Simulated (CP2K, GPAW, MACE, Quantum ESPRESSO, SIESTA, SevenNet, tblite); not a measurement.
# A vacancy of Si in Σ25 (430)[001] symmetric tilt boundary in Si with 11 % P, 6 of 8 solute atoms at the boundaries (76 atoms): do the methods agree on the site?

Aim: compare the energies of a vacancy of Si at unlike sites of Σ25 (430)[001] symmetric tilt boundary in Si with 11 % P, 6 of 8 solute atoms at the boundaries (76 atoms), with plane waves as the reference.

Results are calculated, not measured.

### Step 1. The cell

The cell holds 76 atoms (68 Si and 8 P), with edges of 5.46, 13.91 and 21.28 Å. Recipe: Two grains of Si, mirror images, two boundaries a cell, the joint chosen and relaxed with the MACE-MP-0b2 potential; the cell scaled by Vegard's rule for 8 P among 76 atoms, 6 of them put at random on the 25 sites nearest the other grain and the rest on the 25 sites farthest from it; atoms relaxed with that potential at fixed cell. Lattice constants are starting values near those of PBE. Then the atoms were relaxed with SevenNet 0 in the fixed cell. Regions: lower grain, 41 atoms; upper grain, 35 atoms.

### Step 2. The reference input

Quantum ESPRESSO 7.5: Kohn-Sham DFT, PBE, SSSP efficiency 1.3.0 pseudopotentials, plane waves. Its input, pw.in, for the unchanged cell:

```
&control
  calculation = 'scf'
  pseudo_dir = './pseudo'
  outdir = './tmp'
  disk_io = 'none'
  tprnfor = .true.
  tstress = .true.
/
&system
  ibrav = 0
  nat = 76
  ntyp = 2
  ecutwfc = 45
  ecutrho = 360
  nosym = .true.
  occupations = 'smearing'
  smearing = 'fd'
  degauss = 0.003675
/
&electrons
  conv_thr = 3.8e-07
  electron_maxstep = 100
  mixing_beta = 0.2
  mixing_mode = 'local-TF'
  diagonalization = 'david'
/
ATOMIC_SPECIES
Si 28.085 Si.upf
P 30.974 P.upf
CELL_PARAMETERS angstrom
5.45752 0.00000 0.00000
-2.72876 13.64379 0.00000
0.00000 0.00000 21.27566
ATOMIC_POSITIONS crystal
Si 0.76225 0.45700 0.99767
Si 0.72873 0.02590 0.04805
Si 0.58197 0.16912 0.00739
Si 0.91290 0.30846 0.00025
[... 70 atom lines left out ...]
P 0.20522 0.40260 0.55594
Si 0.33458 0.25317 0.54644
K_POINTS gamma
```

```console
$ OMP_NUM_THREADS=1 mpirun -np 4 pw.x -in pw.in > output.txt
```

It took 4.6 min on 4 MPI ranks of Arm Neoverse N1, shared host; peak memory 4.6 GiB.

It converged with an r.m.s. force component of 0.24 eV/Å and a pressure of -1.2 GPa.

### Step 3. The levels

The levels share the cells and solve them as single points, though not every level runs every cell. CPU time is summed over a level's finished runs, on a host shared with the other runs, so it is rough; the force column is the median over cells of the r.m.s. difference of force components from the reference.

```
                       level                       basis or training data  k-points  runs finished  CPU time  peak memory (GiB)  force difference (meV/Å)
                     QE, PBE      plane waves, SSSP efficiency, 45/360 Ry         Γ         6 of 6     1.8 h                4.6                 reference
       CP2K double zeta, PBE   DZVP-MOLOPT-SR, GTH-PBE potentials, 350 Ry         Γ         5 of 5         -                  -                        15
       CP2K triple zeta, PBE         TZVP-UZH, GTH-PBE potentials, 350 Ry         Γ         5 of 5         -                  -                        26
               GPAW dzp, PBE                  dzp orbitals, PAW, h 0.18 Å         Γ         5 of 5         -                  -                        43
             SIESTA DZP, PBE     DZP orbitals, shift 0.01 Ry, mesh 300 Ry         Γ         5 of 5         -                  -                        36
       CP2K double zeta, LDA  DZVP-MOLOPT-SR, GTH-PADE potentials, 350 Ry         Γ         5 of 5         -                  -                        37
CP2K double zeta, PBE+D3(BJ)   DZVP-MOLOPT-SR, GTH-PBE potentials, 350 Ry         Γ         5 of 5         -                  -                        48
    CP2K double zeta, r2SCAN        DZVP-UZH, GTH-SCAN potentials, 600 Ry         Γ         5 of 5         -                  -                        87
             tblite GFN1-xTB   tight binding with its own dispersion term         Γ         5 of 5         -                  -                       182
           MACE MPA-0 medium           trained on PBE(+U) plane-wave data         -         6 of 6         -                  -                       198
                  SevenNet 0           trained on PBE(+U) plane-wave data         -         6 of 6         -                  -                       241
```

The reference's own r.m.s. force component runs from 206 to 253 meV/Å over these cells. SevenNet 0 relaxed the atoms, so in the cells that it relaxed its own forces are small, and its entry isn't an independent test there.

### Step 4. The sites

Each changed cell was relaxed with SevenNet 0 before the single points. Neighbours are the site's nearest atoms before the change.

```csv
site,nearest atoms,their mean distance (Å),atoms within 6 Å,region,largest move on relaxing (Å),longest force left in the reference (eV/Å)
Si76,Si2P2,2.33,43,upper grain,0.90,0.86
Si46,Si4,2.40,44,upper grain,0.98,1.01
Si64,Si3P,2.37,43,upper grain,0.69,1.20
Si16,Si3P,2.36,42,lower grain,0.40,0.94
Si28,Si4,2.37,41,lower grain,0.25,0.96
```

### Step 5. Site energies

All changed cells hold the same atoms, so within one level their energies compare with no chemical potential. Energies in eV, less that of Si76, the reference's cheapest site; the last column is the largest deviation from the reference once each row's mean is taken off.

```csv
level,Si76,Si46,Si64,Si16,Si28,cheapest,largest deviation
"QE, PBE",0.00,1.44,1.60,2.69,3.37,Si76,-
"CP2K double zeta, PBE",0.00,1.53,1.69,2.82,3.52,Si76,0.09
"CP2K triple zeta, PBE",0.00,1.56,1.66,2.82,3.53,Si76,0.09
"GPAW dzp, PBE",0.00,1.49,1.67,2.79,3.44,Si76,0.06
"SIESTA DZP, PBE",0.00,1.42,1.62,2.71,3.38,Si76,0.02
"CP2K double zeta, LDA",0.00,1.42,1.61,2.72,3.40,Si76,0.03
"CP2K double zeta, PBE+D3(BJ)",0.00,1.59,1.63,2.65,3.15,Si76,0.21
"CP2K double zeta, r2SCAN",0.00,2.03,1.95,3.29,4.17,Si76,0.47
tblite GFN1-xTB,0.00,1.24,1.13,2.07,2.36,Si76,0.55
MACE MPA-0 medium,0.00,0.96,1.49,2.07,2.67,Si76,0.38
SevenNet 0,0.00,0.79,1.26,1.74,2.05,Si76,0.67
```

### Step 6. What came out

In the reference the cheapest site is Si76 (Si2P2, upper grain) and the dearest Si28 (Si4, lower grain), 3.4 eV higher. All 10 other levels pick the same cheapest site, and 8 give the whole order. SIESTA DZP, PBE follows the reference most closely (0.02 eV at worst) and SevenNet 0 least (0.67 eV).

The other programs at PBE deviate by 0.09 eV at most, the learned potentials by 0.38 to 0.67 eV.

**Limits.** The geometries are those of SevenNet 0; forces of up to 1.2 eV/Å remain in the reference, so relaxing in DFT would lower the energies, by amounts that can differ from site to site and can change the order. For SevenNet 0 alone these are relaxed energies. Defects interact with their periodic images. Neighbours of a vacancy can rebond in unlike ways from site to site, which enters the differences. The reference has no spin polarisation, so cut bonds at a vacancy can't carry moments. Only 5 of the 68 Si sites are compared. Learned potentials don't solve for electrons, so the charge or spin state of a defect can't be set in them. The cell is under 6 Å thick along one periodic direction, so every atom has periodic images of itself close by, which move with it. The reference samples only Γ, in a cell whose shortest periodic width is 5 Å. The reference isn't exact: its cutoffs and mesh weren't converged further here. SIESTA's automatically made basis is far from complete, and its potentials were converted by us (checked for H, C, O, Si, Ge and Ca alone). The learned potentials mimic data converged in k, so the sampling error of the reference's coarse mesh counts against them here, while programs on the same mesh share it. Where levels are smeared, the DFT runs use Fermi–Dirac occupations at 580 K (0.05 eV), and energies are free energies.

[Logs are printed without paths, hosts, clocks, repeated set-up lines and the standing remarks that a program may print on its own settings, such as how far it seeks lower states.]

[Hosts, paths, dates, database ids (printed as entryN), source tags and the programs' standing remarks are cut or masked in the printed files.]
